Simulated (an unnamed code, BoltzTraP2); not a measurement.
# YSb (invented, zincblende type): deformation potentials from strained cells

What does a small strain do to the gap and valleys of YSb (invented, zincblende type)? The cell was relaxed beforehand at this level; its volume lies 25.5 % under that of the starting entry.

Method: DFT PBE, scalar-relativistic, plane waves, PAW, in the unnamed code.

## Step 1: The starting structure

Symmetry: F-43m, No. 216, cubic system. Conventional cell: a = 6.952 Å, b = 6.952 Å, c = 6.952 Å, α = 90.00°, β = 90.00°, γ = 90.00°. Nearest to Y lie 4 Sb at 3.01 Å. Nearest to Sb lie 4 Y at 3.01 Å. Farther neighbours are not listed.

Structure file:

```
Y Sb
1.0
     0.00000    3.47589    3.47589
     3.47589    0.00000    3.47589
     3.47589    3.47589    0.00000
Y Sb
1 1
Cartesian
  0.0000 0.0000 0.0000
  5.2138 5.2138 5.2138
```

## Step 2: Tighter thresholds

The runs that follow take small differences, which need a base closer to rest than an ordinary relaxation gives.

Contents of input.yaml:

```yaml
crystal:
  lattice:
    - [0.0, 3.4758949548, 3.4758949548]
    - [3.4758949548, 0.0, 3.4758949548]
    - [3.4758949548, 3.4758949548, 0.0]
  atoms:
    - { symbol: "Y", position: [0.0, 0.0, 0.0] }
    - { symbol: Sb, position: [0.75, 0.75, 0.75] }
kpoints:
  mp_grid: { grid: [8, 8, 8] }
hamiltonian:
  xc: pbe
scf:
  occupations: { method: fixed }
output:
  forces: true
  stress: true
  eigenvalues: true
relax:
  adjacent_minimum: "off"
  f_tol: 0.001
  max_steps: 60
  cell: { stress_tol: 0.01 }
```

Command:

```sh
$ dft run input.yaml --threads 2 --pin off --max-ram 5120MiB --backend cpu --events-out ev --progress --plain --runs-dir out
```

Numbers of over 12 decimals in the logs are rounded to 6 here.

What it wrote:

```text
Engine: dft, aarch64-unknown-linux-gnu
Pseudopotentials: kind: paw
Pseudopotential: Y, paw, valence charge 11, recommended cutoff 420 eV (normal), Y.paw
Pseudopotential: Sb, paw, valence charge 15, recommended cutoff 420 eV (normal), Sb.paw
Functional definition: PBE
  parameter kappa = 0.804
  parameter beta = 0.066725
  exchange = pbe_x(kappa = kappa, mu = beta*pi^2/3)
[...]
--- Relaxed structure (2 steps of the walk, 2 accepted, 1 SCFs on fresh bases) ---
  F+E_penalty+E_count = -10334.43591713 eV   max|allowed force component| = 7.864e-17 eV/Å   (the final SCF, on the basis selected at the relaxed cell)
  cell:  # Å, volume = 83.9560 Å³
    - [0, 3.475419, 3.475419]
    - [3.475419, 0, 3.475419]
    - [3.475419, 3.475419, 0]
  atoms:
    - { symbol: Y, position: [0, 0, 0] }
    - { symbol: Sb, position: [0.750000, 0.750000, 0.750000] }
[key lines of the parts left out:]
SCF converged after 6 iterations
Free energy (F): -10334.435917 eV
Fermi energy:    5.110718 eV
P = ⅓ Tr σ = 0.0045 GPa (0.045 kbar)
```

Run time: 6.2 s. Hardware: 2 threads of Arm Neoverse V2, shared host; peak memory 0.39 GiB; 12 s of CPU time.

Little changed from the start: no atom moved by 0.005 Å and no cell edge by 0.1 %.

Numbers from this step:

```
free energy                         : -10334.4359 eV
pressure                            : 0.004515 GPa
energy per atom                     : -5167.2180 eV
volume per atom                     : 41.98 Å³
VBM k                               : 0, -0.5, -0.5
CBM k                               : 0, -0.5, -0.5
gap on the ground-state mesh        : 1.464 eV
direct gap on the ground-state mesh : 1.464 eV
```

## Step 3: Curvature at the band edges

Central differences along 13 directions give the curvature at each extremum. Two step lengths are used, which the caption names.

Contents of input.yaml:

```yaml
crystal:
  lattice:
    - [0.0, 3.4754194175, 3.4754194175]
    - [3.4754194175, 0.0, 3.4754194175]
    - [3.4754194175, 3.4754194175, 0.0]
  atoms:
    - { symbol: "Y", position: [0.0, 0.0, 0.0] }
    - { symbol: Sb, position: [0.75, 0.75, 0.75] }
kpoints:
  mp_grid: { grid: [8, 8, 8] }
hamiltonian:
  xc: pbe
scf:
  occupations: { method: gaussian, width: 0.01 }
  n_extra_bands: 8
output:
  eigenvalues: true
  eigenstates:
    kpoints:
      - [0.0, -0.5, -0.5]
      - [0.0, -0.495574959, -0.495574959]
      - [0.004425041, -0.5, -0.495574959]
      - [0.004425041, -0.495574959, -0.5]
      - [0.003128977, -0.496871023, -0.493742046]
      - [-0.003128977, -0.496871023, -0.5]
      - [0.003128977, -0.493742046, -0.496871023]
      - [-0.003128977, -0.5, -0.496871023]
      [... 98 more points cut here ...]
checkpoint:
  read: start.run
  write: ck
  compress: false
  write_wavefunctions: false
  write_every: 100000
```

What it wrote:

```text
Warning: checkpoint.read: basis.xc_grid differs: saved 2, current 1 (points along each axis for each point of the dense box; where the key is left out runs that use forces, runs that use the stress, dielectric runs by a finite field, finite-displacement phonons, runs of phonons.displacement_patterns under a GGA or a meta-GGA, phonons by method: dfpt, dielectric runs by the response, runs on support functions, runs on [...]
[...]
--- Band table (eV; the first three rows and the last of 29) ---
  k-point 0: bands = [... 9 lower, -2.7856, 4.5963, 4.5963, 4.5963, 7.8615, 7.8615, 7.9143, 11.2440, ... 4 higher]
  k-point 1: bands = [... 9 lower, -2.7134, 4.3364, 4.6366, 4.6366, 7.8021, 7.8021, 8.3791, 10.5619, ... 4 higher]
  k-point 2: bands = [... 9 lower, -2.5319, 3.8812, 4.7249, 4.7249, 7.7628, 7.7628, 9.0623, 9.5196, ... 4 higher]
  k-point 28: bands = [... 9 lower, -2.0756, 3.9799, 4.0483, 5.0340, 6.6534, 7.7783, 8.2837, 8.8200, ... 4 higher]
[key lines of the parts left out:]
SCF converged after 3 iterations
Free energy (F): -10334.435919 eV
Fermi energy:    5.842737 eV
```

It took 8.3 s on 2 threads; peak memory 0.37 GiB.

This step gave:

```
gap                             : 1.464 eV
least direct gap at the extrema : 1.464 eV
```

Principal masses from central differences at 0.008 and 0.03 1/Å; none where several bands meet, where no mass tensor could be fitted or where the gap at the point is too small for a parabola. Band extrema:

```
      band  point  k1    k2    k3  valleys in the zone  degeneracy  E - E_VBM (eV)  direct gap there (eV)  m1 (m_e)  m2 (m_e)  m3 (m_e)  DOS mass of one valley (m_e)  conductivity mass (m_e)  non-parabolicity (1/eV)
conduction      X   0  -0.5  -0.5                    3           1           1.464                  1.464      2.18      3.65      3.65                          3.07                     2.98                        -
   valence      X   0  -0.5  -0.5                    3           2               0                  1.464         -         -         -                             -                        -                        -
```

The refined gap is 1.464 eV, within a few meV of the value on the ground-state mesh. Spin–orbit coupling is left out, and with these heavy atoms it can move the edges and change the masses.

## Step 4: Strained cell: uniform, +0.5 %

Uniform scaling of the cell gives the volume potentials and the stiffness against it.

The cell differs from the one that the last finished run ended in (a 4.915 → 4.940 Å, b 4.915 → 4.940 Å, c 4.915 → 4.940 Å).

Contents of input.yaml:

```yaml
crystal:
  lattice:
    - [0.0, 3.4927965146, 3.4927965146]
    - [3.4927965146, 0.0, 3.4927965146]
    - [3.4927965146, 3.4927965146, 0.0]
  atoms:
    - { symbol: "Y", position: [0.0, 0.0, 0.0] }
    - { symbol: Sb, position: [0.75, 0.75, 0.75] }
kpoints:
  mp_grid: { grid: [6, 6, 6] }
hamiltonian:
  xc: pbe
scf:
  occupations: { method: gaussian, width: 0.01 }
  n_extra_bands: 7
output:
  forces: true
  stress: true
  eigenvalues: true
  eigenstates:
    kpoints:
      - [0.0, 0.5, 0.5]
      - [0.5, 0.0, 0.5]
      - [0.5, 0.5, 0.0]
      - [0.0, 0.5, 0.5]
      - [0.5, 0.0, 0.5]
      - [0.5, 0.5, 0.0]
  write_potential: true
  volumetric_format: npy
```

What it wrote:

```text
[...]
Crystal: 2 atoms, lattice volume = 85.222 Å³
Basis set: ecut = 420 eV, 1687 PW (Γ), exchange–correlation on 72×72×72 points (8 copies of the dense FFT grid, shifted against one another)
Bands: 20, of which v1, the nominal top of the filled ones, is band 13 counted from 1 (12 counted from 0)
Symmetry: 24 space group operations
[...]
k-points: 16 of 216 (time reversal used)
[...]
k-point 0: bands = [... 9 lower, -2.8846, 4.4781, 4.4781, 4.4781, 7.7074, 7.7074, 7.7318, 11.0404, ... 3 higher]
  k-point 1: bands = [... 9 lower, -2.7642, 4.0679, 4.5438, 4.5438, 7.6239, 7.6239, 8.4765, 9.9623, ... 3 higher]
  k-point 2: bands = [... 9 lower, -2.5079, 3.5294, 4.6546, 4.6546, 7.6900, 7.6900, 8.3534, 9.4902, ... 3 higher]
  k-point 15: bands = [... 9 lower, -2.1969, 3.5135, 4.3615, 4.9170, 6.5090, 7.6150, 8.1277, 8.5952, ... 3 higher]
[key lines of the parts left out:]
SCF converged after 6 iterations
Free energy (F): -10334.433766 eV
Fermi energy:    5.713098 eV
P = ⅓ Tr σ = -0.5407 GPa (-5.407 kbar)
```

Wall time 1.9 s (2 threads); peak memory 0.35 GiB; 3.7 s of CPU time.

From the run's Fermi level; bands 1 to 13 are filled. Levels at the listed points:

```
 k1   k2   k3  band 11 (eV)  band 12 (eV)  band 13 (eV)  band 14 (eV)  band 15 (eV)  band 16 (eV)
  0  0.5  0.5        -2.528       -0.7391       -0.7391         0.739         1.879         2.572
0.5    0  0.5        -2.528       -0.7391       -0.7391         0.739         1.879         2.572
0.5  0.5    0        -2.528       -0.7391       -0.7391         0.739         1.879         2.572
  0  0.5  0.5        -2.528       -0.7391       -0.7391         0.739         1.879         2.572
0.5    0  0.5        -2.528       -0.7391       -0.7391         0.739         1.879         2.572
0.5  0.5    0        -2.528       -0.7391       -0.7391         0.739         1.879         2.572
```

The pressure is -0.54 GPa.

The run ends at a pressure of -0.54 GPa.

## Step 5: Strained cell: uniform, -0.5 %

The opposite sign, so that central differences cancel the even orders.

The cell differs from the one that the last finished run ended in (a 4.940 → 4.890 Å, b 4.940 → 4.890 Å, c 4.940 → 4.890 Å).

input.yaml, as its differences from that of step 4:

```diff
@@ -2,5 +2,5 @@
   lattice:
-    - [0.0, 3.4927965146, 3.4927965146]
-    - [3.4927965146, 0.0, 3.4927965146]
-    - [3.4927965146, 3.4927965146, 0.0]
+    - [0.0, 3.4580423205, 3.4580423205]
+    - [3.4580423205, 0.0, 3.4580423205]
+    - [3.4580423205, 3.4580423205, 0.0]
   atoms:
```

What it wrote:

```text
[...]
Crystal: 2 atoms, lattice volume = 82.703 Å³
Basis set: ecut = 420 eV, 1639 PW (Γ), exchange–correlation on 72×72×72 points (8 copies of the dense FFT grid, shifted against one another)
Bands: 20, of which v1, the nominal top of the filled ones, is band 13 counted from 1 (12 counted from 0)
Symmetry: 24 space group operations
[...]
k-points: 16 of 216 (time reversal used)
[...]
k-point 0: bands = [... 9 lower, -2.6847, 4.7169, 4.7169, 4.7169, 8.0183, 8.0183, 8.0999, 11.4495, ... 3 higher]
  k-point 1: bands = [... 9 lower, -2.5565, 4.3017, 4.7863, 4.7863, 7.9289, 7.9289, 8.8580, 10.3688, ... 3 higher]
  k-point 2: bands = [... 9 lower, -2.2834, 3.7558, 4.9028, 4.9028, 7.9981, 7.9981, 8.6972, 9.8845, ... 3 higher]
  k-point 15: bands = [... 9 lower, -1.9511, 3.7374, 4.6134, 5.1906, 6.7629, 7.9363, 8.4620, 8.9413, ... 3 higher]
[key lines of the parts left out:]
SCF converged after 6 iterations
Free energy (F): -10334.433624 eV
Fermi energy:    5.975031 eV
P = ⅓ Tr σ = 0.5848 GPa (5.848 kbar)
```

Run time: 1.9 s. Hardware: 2 threads; peak memory 0.35 GiB; 3.6 s of CPU time.

From the run's Fermi level; bands 1 to 13 are filled. Levels at the listed points:

```
 k1   k2   k3  band 11 (eV)  band 12 (eV)  band 13 (eV)  band 14 (eV)  band 15 (eV)  band 16 (eV)
  0  0.5  0.5        -2.579       -0.7245       -0.7245        0.7244         1.948         2.646
0.5    0  0.5        -2.579       -0.7245       -0.7245        0.7244         1.948         2.646
0.5  0.5    0        -2.579       -0.7245       -0.7245        0.7244         1.948         2.646
  0  0.5  0.5        -2.579       -0.7245       -0.7245        0.7244         1.948         2.646
0.5    0  0.5        -2.579       -0.7245       -0.7245        0.7244         1.948         2.646
0.5  0.5    0        -2.579       -0.7245       -0.7245        0.7244         1.948         2.646
```

The pressure is 0.58 GPa.

The run ends at a pressure of 0.58 GPa.

## Step 6: Strained cell: along z, +0.5 %

A stretch along z lowers the symmetry: it can split degenerate edges and shift valleys on the z axis against those on x and y.

The cell differs from the one that the last finished run ended in (a 4.890 → 4.927 Å, b 4.890 → 4.927 Å, c 4.890 → 4.915 Å).

input.yaml, as its differences from that of step 5:

```diff
@@ -2,5 +2,5 @@
   lattice:
-    - [0.0, 3.4580423205, 3.4580423205]
-    - [3.4580423205, 0.0, 3.4580423205]
-    - [3.4580423205, 3.4580423205, 0.0]
+    - [0.0, 3.4754194175, 3.4927965146]
+    - [3.4754194175, 0.0, 3.4927965146]
+    - [3.4754194175, 3.4754194175, 0.0]
   atoms:
```

What it wrote:

```text
[...]
Crystal: 2 atoms, lattice volume = 84.376 Å³
Basis set: ecut = 420 eV, 1639 PW (Γ), exchange–correlation on 72×72×72 points (8 copies of the dense FFT grid, shifted against one another)
Bands: 20, of which v1, the nominal top of the filled ones, is band 13 counted from 1 (12 counted from 0)
Symmetry: 8 space group operations
[...]
k-points: 30 of 216 (time reversal used)
[...]
k-point 0: bands = [... 9 lower, -2.8187, 4.5518, 4.5593, 4.5593, 7.7964, 7.8212, 7.8556, 11.1569, ... 3 higher]
  k-point 1: bands = [... 9 lower, -2.6958, 4.1449, 4.6199, 4.6276, 7.7157, 7.7333, 8.6026, 10.0960, ... 3 higher]
  k-point 2: bands = [... 9 lower, -2.4340, 3.6039, 4.7293, 4.7435, 7.7888, 7.7946, 8.4667, 9.6200, ... 3 higher]
  k-point 29: bands = [... 9 lower, -2.1169, 3.2462, 5.0762, 5.0762, 6.5270, 7.6995, 8.3972, 8.5577, ... 3 higher]
[key lines of the parts left out:]
SCF converged after 6 iterations
Free energy (F): -10334.435657 eV
Fermi energy:    5.801617 eV
P = ⅓ Tr σ = -0.1817 GPa (-1.817 kbar)
```

It took 3.1 s on 2 threads; peak memory 0.39 GiB.

From the run's Fermi level; bands 1 to 13 are filled. Levels at the listed points:

```
 k1   k2   k3  band 11 (eV)  band 12 (eV)  band 13 (eV)  band 14 (eV)  band 15 (eV)  band 16 (eV)
  0  0.5  0.5        -2.543        -0.746       -0.7387        0.7355           1.9         2.595
0.5    0  0.5        -2.543        -0.746       -0.7387        0.7355           1.9         2.595
0.5  0.5    0        -2.555       -0.7254       -0.7254        0.7254         1.898         2.596
  0  0.5  0.5        -2.543        -0.746       -0.7387        0.7355           1.9         2.595
0.5    0  0.5        -2.543        -0.746       -0.7387        0.7355           1.9         2.595
0.5  0.5    0        -2.555       -0.7254       -0.7254        0.7254         1.898         2.596
```

At this level the gap is 1.45 eV on the k-mesh of the self-consistent run, which can miss the band edges.

## Step 7: Strained cell: along z, -0.5 %

The opposite sign, so that central differences cancel the even orders.

The cell differs from the one that the last finished run ended in (a 4.927 → 4.903 Å, b 4.927 → 4.903 Å, γ 59.8 → 60.2°).

input.yaml, as its differences from that of step 6:

```diff
@@ -2,4 +2,4 @@
   lattice:
-    - [0.0, 3.4754194175, 3.4927965146]
-    - [3.4754194175, 0.0, 3.4927965146]
+    - [0.0, 3.4754194175, 3.4580423205]
+    - [3.4754194175, 0.0, 3.4580423205]
     - [3.4754194175, 3.4754194175, 0.0]
```

What it wrote:

```text
[...]
Crystal: 2 atoms, lattice volume = 83.536 Å³
Basis set: ecut = 420 eV, 1639 PW (Γ), exchange–correlation on 72×72×72 points (8 copies of the dense FFT grid, shifted against one another)
Bands: 20, of which v1, the nominal top of the filled ones, is band 13 counted from 1 (12 counted from 0)
Symmetry: 8 space group operations
[...]
k-points: 30 of 216 (time reversal used)
[...]
k-point 0: bands = [... 9 lower, -2.7520, 4.6340, 4.6340, 4.6414, 7.9022, 7.9225, 7.9785, 11.3028, ... 3 higher]
  k-point 1: bands = [... 9 lower, -2.6265, 4.2228, 4.7007, 4.7085, 7.8173, 7.8350, 8.7298, 10.2315, ... 3 higher]
  k-point 2: bands = [... 9 lower, -2.3591, 3.6793, 4.8120, 4.8262, 7.8915, 7.8973, 8.5813, 9.7514, ... 3 higher]
  k-point 29: bands = [... 9 lower, -2.0316, 3.3333, 5.1458, 5.1458, 6.6230, 7.8131, 8.5075, 8.6735, ... 3 higher]
[key lines of the parts left out:]
SCF converged after 6 iterations
Free energy (F): -10334.435629 eV
Fermi energy:    5.889595 eV
P = ⅓ Tr σ = 0.1933 GPa (1.933 kbar)
```

Run time: 3 s. Hardware: 2 threads; peak memory 0.38 GiB; 5.9 s of CPU time.

From the run's Fermi level; bands 1 to 13 are filled. Levels at the listed points:

```
 k1   k2   k3  band 11 (eV)  band 12 (eV)  band 13 (eV)  band 14 (eV)  band 15 (eV)  band 16 (eV)
  0  0.5  0.5        -2.569       -0.7305       -0.7232        0.7232         1.921         2.619
0.5    0  0.5        -2.569       -0.7305       -0.7232        0.7232         1.921         2.619
0.5  0.5    0        -2.556       -0.7438       -0.7438        0.7334         1.923         2.618
  0  0.5  0.5        -2.569       -0.7305       -0.7232        0.7232         1.921         2.619
0.5    0  0.5        -2.569       -0.7305       -0.7232        0.7232         1.921         2.619
0.5  0.5    0        -2.556       -0.7438       -0.7438        0.7334         1.923         2.618
```

The run ends at a pressure of 0.19 GPa.

## Step 8: Strained cell: shear along [111], +0.5 %

A shear along [111] gives the trigonal potential and C44. The ions follow it, since the sublattices can shift against each other.

The cell differs from the one that the last finished run ended in (a 4.903 → 4.940 Å, b 4.903 → 4.940 Å, c 4.915 → 4.940 Å, α 59.9 → 59.3°, β 59.9 → 59.3°, γ 60.2 → 59.3°).

input.yaml, the sections that differ from step 7:

```yaml
crystal:
  lattice:
    - [0.0347541942, 3.4927965146, 3.4927965146]
    - [3.4927965146, 0.0347541942, 3.4927965146]
    - [3.4927965146, 3.4927965146, 0.0347541942]
  atoms:
    - { symbol: "Y", position: [0.0, 0.0, 0.0] }
    - { symbol: Sb, position: [0.75, 0.75, 0.75] }
relax:
  adjacent_minimum: "off"
  f_tol: 0.002
  max_steps: 30
# kpoints, hamiltonian, scf, output: as in step 7
```

What it wrote:

```text
[...]
k-point 31: bands = [... 9 lower, -2.2626, 3.4119, 4.8574, 4.8574, 7.8753, 8.0859, 8.0859, 9.4494, ... 3 higher]
--- Relaxed structure (4 steps of the walk, 4 accepted, 0 SCFs on fresh bases) ---
  F+E_penalty+E_count = -10334.43542612 eV   max|allowed force component| = 4.932e-4 eV/Å
  atoms:
    - { symbol: Y, position: [-0.00109021, -0.00109021, -0.00109021] }
    - { symbol: Sb, position: [0.751090, 0.751090, 0.751090] }
[key lines of the parts left out:]
SCF converged after 4 iterations
Free energy (F): -10334.435426 eV
Fermi energy:    5.857643 eV
P = ⅓ Tr σ = -0.0022 GPa (-0.022 kbar)
```

Elapsed: 9.7 s, on 2 threads; peak memory 0.4 GiB; 19 s of CPU time.

From the run's Fermi level; bands 1 to 13 are filled. Levels at the listed points:

```
 k1   k2   k3  band 11 (eV)  band 12 (eV)  band 13 (eV)  band 14 (eV)  band 15 (eV)  band 16 (eV)
  0  0.5  0.5        -2.567       -0.7745       -0.7182        0.7182         1.899         2.595
0.5    0  0.5        -2.567       -0.7745       -0.7182        0.7182         1.899         2.595
0.5  0.5    0        -2.567       -0.7745       -0.7182        0.7182         1.899         2.595
  0  0.5  0.5        -2.567       -0.7745       -0.7182        0.7182         1.899         2.595
0.5    0  0.5        -2.567       -0.7745       -0.7182        0.7182         1.899         2.595
0.5  0.5    0        -2.567       -0.7745       -0.7182        0.7182         1.899         2.595
```

The relaxation ends 0.9 meV an atom lower, with a largest force component of 4.9e-4 eV/Å.

[end of part 1 of 2]

[Launcher and loader lines and one remark on files are left out of these logs.]

[Logs are printed without paths, hosts, clocks, repeated set-up lines and the standing remarks that a program may print on its own settings, such as how far it seeks lower states.]

[Hosts, paths, dates, database ids (printed as entryN), source tags and the programs' standing remarks are cut or masked in the printed files.]
